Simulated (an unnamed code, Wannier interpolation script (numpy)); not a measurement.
# 2H NiSSe monolayer: spin Hall conductivity from Wannier functions

Aim: the intrinsic spin Hall conductivity of 2H NiSSe monolayer and its change with filling.

Calculated with the unnamed code; PBE, plane waves, spinors with spin–orbit coupling; Wannier interpolation.

This is a report of a sequence of runs, with most program output left out.

### 1. The structure

The cell holds 3 atoms: 1 Ni, 1 S and 1 Se. Cell: a = 3.013 Å, b = 3.013 Å, c = 16.060 Å, α = 90.0°, β = 90.0°, γ = 120.0°. own sheet built from covalent radii, 13 A of vacuum; start for a relaxation. Vacuum lies along c.

 

### 2. Coarse relaxation

The built sheet is only a guess, so atoms and in-plane cell are relaxed first, cheaply: no spin–orbit coupling and a coarse mesh. The height of the cell is held.

File input.yaml:

```yaml
crystal:
  lattice:
    - [3.01301, 0.0, 0.0]
    - [-1.506505, 2.609343, 0.0]
    - [0.0, 0.0, 16.06]
  atoms:
    - { symbol: Ni, position: [0.0, 0.0, 0.50462408] }
    - { symbol: S, position: [0.33333333, 0.66666667, 0.59290992] }
    - { symbol: Se, position: [0.33333333, 0.66666667, 0.402466] }
kpoints:
  mp_grid: { grid: [7, 7, 1] }
scf:
  occupations: { method: fermi_dirac, width: 0.05 }
  max_iter: 100
hamiltonian:
  xc: pbe
relax:
  adjacent_minimum: "off"
  f_tol: 0.05
  max_steps: 40
  cell: { fix: [c, alpha, beta] }
```

On the command line:

```console
dft run input.yaml --threads 4 --pin off --max-ram 10240MiB --backend cpu --events-out ev --progress --plain --runs-dir out
```

Run time: 12 s. Hardware: 4 threads of Intel Xeon Platinum 8488C (Sapphire Rapids), shared host; peak memory 0.52 GiB.

Step by step:

```csv
step,energy less that of the first step (eV),largest force component (eV/Å),pressure (GPa),volume (Å³)
1,0.0000,0.7340,3.56,126.26
2,-0.2000,0.3972,0.75,137.32
3,-0.3396,0.3162,-0.18,150.32
4,-0.3755,0.0744,-0.31,161.16
5,-0.3780,0.0523,-0.15,158.91
6,-0.3778,0.0692,0.13,158.43
7,-0.3782,0.0130,-0.03,158.63
8*,-0.3996,0.0122,0.25,158.63
9,-0.4064,0.0132,0.16,162.58
10,-0.4141,0.0203,0.08,168.67
11,-0.3456,1.0347,0.53,183.24
12,-0.4152,0.0552,-0.02,170.10
13,-0.4162,0.0569,0.09,173.22
14,-0.4165,0.0029,0.01,172.91
15*,-0.4173,0.0023,0.00,172.91
```

Relaxation steps marked * repeat the geometry before them on a plane-wave basis chosen anew for their cell, so energy and pressure can jump there. Relaxation steps 6, 11 were tried and not accepted.

The run keeps the 6 symmetry operations that it works with, so distortions that break them were not tested.

```csv
cell as run,before,after,change
a (Å),3.013,3.526,+17.0 %
b (Å),3.013,3.526,+17.0 %
```

The atoms that moved most (Å, along periodic axes as changes of fractional coordinates times the final cell, across vacuum about the mean position):

```csv
atom,dx,dy,dz,length
S2,0.000,0.000,-0.358,0.358
Se3,0.000,0.000,0.339,0.339
Ni1,0.000,0.000,0.019,0.019
```

Final coordinates:

```
Ni S Se
1.0
     3.52588    0.00000    0.00000
    -1.76294    3.05350    0.00000
     0.00000    0.00000   16.06000
Ni S Se
1 1 1
Direct
  0.00000 0.00000 0.50581
  0.33333 0.66667 0.57062
  0.33333 0.66667 0.42357
```

### 3. Relaxation

A finer mesh and a tighter force limit carry the relaxation on; a new start also renews the basis for the changed cell.

File input.yaml:

```yaml
crystal:
  lattice:
    - [3.5258803415, 0.0, 0.0]
    - [-1.7629401708, 3.0535019464, 0.0]
    - [0.0, 0.0, 16.06]
  atoms:
    - { symbol: Ni, position: [0.0, 0.0, 0.5058104441] }
    - { symbol: S, position: [0.3333333333, 0.6666666667, 0.5706225498] }
    - { symbol: Se, position: [0.3333333333, 0.6666666667, 0.4235670061] }
kpoints:
  mp_grid: { grid: [8, 8, 1] }
scf:
  occupations: { method: fermi_dirac, width: 0.05 }
  max_iter: 100
hamiltonian:
  xc: pbe
relax:
  adjacent_minimum: "off"
  f_tol: 0.01
  max_steps: 60
  cell: { fix: [c, alpha, beta] }
```

Run time: 5.8 s. Hardware: 4 threads; peak memory 0.52 GiB; 20 s of CPU time.

The steps of the relaxation:

```csv
step,energy less that of the first step (eV),largest force component (eV/Å),pressure (GPa),volume (Å³)
1,0.0000,0.0435,0.00,172.91
2,-0.0002,0.0373,0.00,172.67
3,-0.0012,0.0322,0.05,170.22
4,-0.0013,0.0205,-0.03,170.16
5,-0.0013,0.0115,0.00,170.05
6,-0.0013,0.0001,0.00,170.01
7*,-0.0012,0.0001,0.00,170.01
```

Relaxation steps marked * repeat the geometry before them on a plane-wave basis chosen anew for their cell, so energy and pressure can jump there.

The run keeps the 6 symmetry operations that it works with, so distortions that break them were not tested.

```csv
cell as run,before,after,change
a (Å),3.526,3.496,-0.8 %
b (Å),3.526,3.496,-0.8 %
```

The atoms that moved most (Å, along periodic axes as changes of fractional coordinates times the final cell, across vacuum about the mean position):

```csv
atom,dx,dy,dz,length
Se3,0.000,0.000,-0.023,0.023
S2,0.000,0.000,0.019,0.019
```

Final coordinates:

```cif
data_structure
_symmetry_space_group_name_H-M 'P 1'
_symmetry_Int_Tables_number 1
_cell_length_a 3.4962
_cell_length_b 3.4962
_cell_length_c 16.0600
_cell_angle_alpha 90.000
_cell_angle_beta 90.000
_cell_angle_gamma 120.000
_cell_volume 170.01
loop_
_atom_site_label
_atom_site_type_symbol
_atom_site_fract_x
_atom_site_fract_y
_atom_site_fract_z
_atom_site_occupancy
Ni1 Ni 0.00000 0.00000 0.50609 1
S2 S 0.33333 0.66667 0.57178 1
Se3 Se 0.33333 0.66667 0.42213 1
```

The relaxations use PAW potentials, the runs below norm-conserving ones.

### 4. Self-consistent run

Without spin–orbit coupling the spin Hall conductivity of a non-magnetic crystal vanishes, so the run uses two-component states. It also sets the energy scale for the windows of the Wannier step. A path through the zone is solved too, as a test for the model.

File input.yaml:

```yaml
crystal:
  lattice:
    - [3.4962443147, 0.0, 0.0]
    - [-1.7481221574, 3.0278363943, 0.0]
    - [0.0, 0.0, 16.06]
  atoms:
    - { symbol: Ni, position: [0.0, 0.0, 0.5060881349] }
    - { symbol: S, position: [0.3333333333, 0.6666666667, 0.5717784187] }
    - { symbol: Se, position: [0.3333333333, 0.6666666667, 0.4221334464] }
kpoints:
  mp_grid: { grid: [7, 7, 1] }
  band_path:
    path:
      - [0.0, 0.0, 0.0]
      - [0.5, 0.0, 0.0]
      - [0.3333333333, 0.3333333333, 0.0]
      - [0.0, 0.0, 0.0]
    npoints: 15
scf:
  occupations: { method: fermi_dirac, width: 0.05 }
  n_extra_bands: 8
  max_iter: 120
hamiltonian:
  xc: pbe
  pseudopotentials: { kind: nc_fr }
magnetization:
  noncollinear: true
  spin_orbit: true
basis:
  ecutwfc: 1070.0
output:
  write_bands: true
  eigenvalues: true
checkpoint:
  write: ck
```

The job ended after 39 s (4 threads; peak memory 2.4 GiB; 2.5 min of CPU time).

Read from the output:

```
Fermi energy : 0.5282 eV
```

The run, held to time reversal, converged; its Fermi energy lies at 0.53 eV on this program's zero.

The cutoff lies under the one recommended for these potentials, to save time; total energies need not be converged at it.

### 5. Topological invariants

The run restarts from the converged density, follows the filled states over planes of the zone, and reads parities where the symmetry of the state allows it.

input.yaml, the sections that differ from step 4:

```yaml
kpoints:
  mp_grid: { grid: [7, 7, 1] }
checkpoint:
  read: ck
output:
  topological_invariants: true
# crystal, scf, hamiltonian, magnetization, basis: as in step 4
```

Run time: 34 s. Hardware: 4 threads; peak memory 2.2 GiB.

Planes of the zone:

```csv
normal,place,result
b3,centre,bands touch or are unresolved
```

The lowest 40 bands and the next ones touch, or come too close for this mesh to tell, so no index of the whole zone is read.

### 6. The Wannier set

Hall sums need up to millions of k-points, far too many to solve directly. Wannier functions carry the Hamiltonian from a coarse mesh to any point. States in the frozen window are kept exactly on the mesh, and the wide outer window gives the s and p orbitals states to project on.

Trial orbitals: Ni 4s, Ni 3d, S 3s, S 3p, Se 4s and Se 4p (28 spinor functions). The windows are counted from the Fermi energy of the run before: outer to 10.3 eV above it, frozen to 2.8 eV.

input.yaml: that of step 5 with these lines changed.

```diff
@@ -25,3 +25,14 @@
   read: ck
+  post_process_only: true
 output:
-  topological_invariants: true
+  wannier:
+    kmesh: [5, 5, 1]
+    projections:
+      - { species: Ni, l: s, shell: 4 }
+      - { species: Ni, l: d, shell: 3 }
+      - { species: S, l: s, shell: 3 }
+      - { species: S, l: p, shell: 3 }
+      - { species: Se, l: s, shell: 4 }
+      - { species: Se, l: p, shell: 4 }
+    seedname: w
+    disentanglement: { window: [-15.72, 10.87], frozen_window: [-15.72, 3.37] }
```

Run time: 32 s. Hardware: 4 threads; peak memory 2 GiB; 2.1 min of CPU time.

The run warns that some states missed the solver's threshold; the test on the path below shows whether that reached the model.

The run wrote the overlaps, projections and energies for the next step.

### 7. Sums over the zone

Now the model is summed over the zone. Several meshes show the convergence; the finer ones use the symmetry of the state to skip equivalent points.

A script picks the subspace from the projections, lowers the spread by a short descent, and takes spin and orbital operators from the orthonormalised projections. Pairs of states closer than 0.02 eV are damped in the spin and orbital sums (the key broadening serves the optics alone). Meshes are rounded to multiples of the Wannier mesh, and the results are averaged over the point group, which imposes its zeros and equalities. The tops of the windows are set anew from the energies on the Wannier mesh. The cell holds 16.1 Å along the normal, vacuum included. Logs give S/cm of that cell; tables and results give the sheet's conductance, and components with a current or field along the normal have no meaning.

File berry.in:

```
seed = w
model = projections
fermi_energy = 0.52820
temperature = 300
threads = 4
electrons = 22
meshes = 55 55 1  115 115 1  175 175 1
reduce_mesh = true
outer_window = -15.72 10.62
frozen_window = -15.72 3.53
subspace_iterations = 15
spread_steps = 150
start = atomic
broadening = 0.05
plane = -0.5 -0.5 -0.0  1 0 0  0 1 0
plane_points = 61
node_window = 0.2
node_mesh = 14
bands_file = bands.tsv
path = 0 0 0  0.5 -0 0  0.33333333 0.33333333 -0  0 0 0
check_window = 1.5
```

On the command line:

```console
python berry.py berry.in
```

Wall time 7.2 s (4 threads); peak memory 0.14 GiB.

Counting electrons on the dense mesh moves the Fermi energy by +39 meV from the typed one; the mesh and smearing of the self-consistent run and the miss of the model all enter. All sums of the script use the moved value.

The model follows the run's bands within 1.5 eV of the Fermi energy to 6.8 meV r.m.s. and 30 meV at worst, inside the 50 and 400 meV that were set as limits.

Wannier model against the run's bands. Electronic bands along the path, in eV, zero at the Fermi level of the self-consistent run; # counts the bands kept:

```csv
point,#15,#16,#17,#18,#19,#20,#21,#22
Γ,0.36,0.36,0.38,0.38,0.53,0.53,0.76,0.76
0.53 of the way,-1.10,-1.09,-0.71,-0.70,0.52,0.56,0.77,0.78
M,-1.70,-1.70,-1.42,-1.42,0.79,0.79,1.37,1.37
0.47 of the way,-1.95,-1.91,-1.29,-1.14,0.29,0.30,1.43,1.45
K,-2.18,-2.17,-1.23,-1.06,-0.10,-0.10,1.54,1.56
0.53 of the way,-1.15,-1.08,-0.87,-0.77,0.27,0.31,0.81,0.82
Γ,0.36,0.36,0.38,0.38,0.53,0.53,0.76,0.76
```

The same for DFT:

```csv
point,#15,#16,#17,#18,#19,#20,#21,#22
Γ,0.36,0.36,0.38,0.38,0.53,0.53,0.76,0.76
M,-1.70,-1.70,-1.43,-1.43,0.81,0.81,1.38,1.38
K,-2.18,-2.16,-1.22,-1.05,-0.10,-0.09,1.53,1.55
Γ,0.36,0.36,0.38,0.38,0.53,0.53,0.76,0.76
```

On the meshes from coarse to fine the spin Hall component z:xy at 300 K reads 0.031, 0.040 and 0.033 (hbar/e) e²/h. The value is small, and the last step changes it by about 0.007.

T = 300 K, mesh [175, 175, 1]. Table of spin Hall conductivity, z:xy by shift of the Fermi energy, zero at the neutral filling:

shift of the Fermi energy (eV), spin Hall conductivity, z:xy ((hbar/e) e²/h) and a bar from the least value:
```
    -1.50      0.282 ##############
    -1.40      0.080 #########
    -1.35     -0.012 ######
    -1.25     -0.143 ###
    -1.20     -0.183 ##
    -1.10     -0.244 
    -1.00     -0.250 
    -0.95     -0.187 ##
    -0.85      0.106 ##########
    -0.75      0.423 ##################
    -0.70      0.518 #####################
    -0.60      0.597 #######################
    -0.55      0.604 #######################
    -0.45      0.577 ######################
    -0.35      0.506 ####################
    -0.30      0.466 ###################
    -0.20      0.403 #################
    -0.10      0.264 ##############
    -0.05      0.142 ##########
     0.00      0.033 ########
     0.05     -0.030 ######
     0.10     -0.031 ######
     0.20      0.001 #######
     0.30      0.130 ##########
     0.35      0.357 ################
     0.45      0.720 ##########################
     0.55      0.870 ##############################
     0.60      0.789 ############################
     0.70      0.208 ############
     0.75      0.118 ##########
     0.85      0.053 ########
     0.95      0.052 ########
     1.00      0.054 ########
     1.10      0.056 ########
     1.20      0.052 ########
     1.25      0.045 ########
     1.35     -0.005 #######
     1.40     -0.014 ######
     1.50     -0.007 #######
```

Sign(Ω) log10(1 + |Ω|/Å²), Ω along z of the filled states over k along [1.0, 0.0, 0.0] and k along [0.0, 1.0, 0.0].

Ten even steps from '0' (-1.53) to '9' (1.53), each cell a mean:
```
455666666666655443333333333344
445566666666655443333334333334
344455666666655443333344443333
333445556666555443333344444333
333344555545555443333334444433
333334454322344544333333344433
333334555321123555433333333333
333334567730002677543333333333
333334578995102799864333333333
444444567999644699976544444444
444444456788654567876544444444
555555554321234543112345555555
555555554320003553000234555555
666666666531002798400124566666
666666666654223799962234566666
666666666665444678876444566666
665556666666554556776545566666
665555566666655444454444556666
666555556666655444333344455666
666655556666655443333333445556
566666566666655443333333334455
556666666666655443333333333445
```
Columns: k along [1.0, 0.0, 0.0] from -0.5 to 0.5; rows upwards: k along [0.0, 1.0, 0.0] from -0.5 to 0.5.

### 8. Outcome

```json
{
 "spin Hall conductivity z:xy (spin:current,field) at 300 K": "0.033 (hbar/e) e²/h",
 "Wannier functions": "28, miss along the path 6.8 meV r.m.s. near the Fermi energy"
}
```

What this shows: The spin Hall conductivity z:xy is 0.033 (hbar/e) e²/h. Within ±1.0 eV this spin Hall component is largest in size, about 0.87, with the Fermi energy shifted by 0.55 eV, and it changes sign in that range; away from zero shift the mesh wasn't checked. The curvature on the map reaches about 41 Å². Only the intrinsic part is computed; wherever there are carriers, scattering adds side-jump and skew parts of either sign.

[Logs and program files are shortened in this print: banners, set-up blocks, solver, clock and traceback lines can be left out without a mark of their own.]

[Logs are printed without paths, hosts, clocks, repeated set-up lines and the standing remarks that a program may print on its own settings, such as how far it seeks lower states.]

[Hosts, paths, dates, database ids (printed as entryN), source tags and the programs' standing remarks are cut or masked in the printed files.]

[Where a cell is said to come from a database of computed structures, the database is the Materials Project.]

[Lattice constants of own cells that a recipe calls measured were typed without a cited source.]
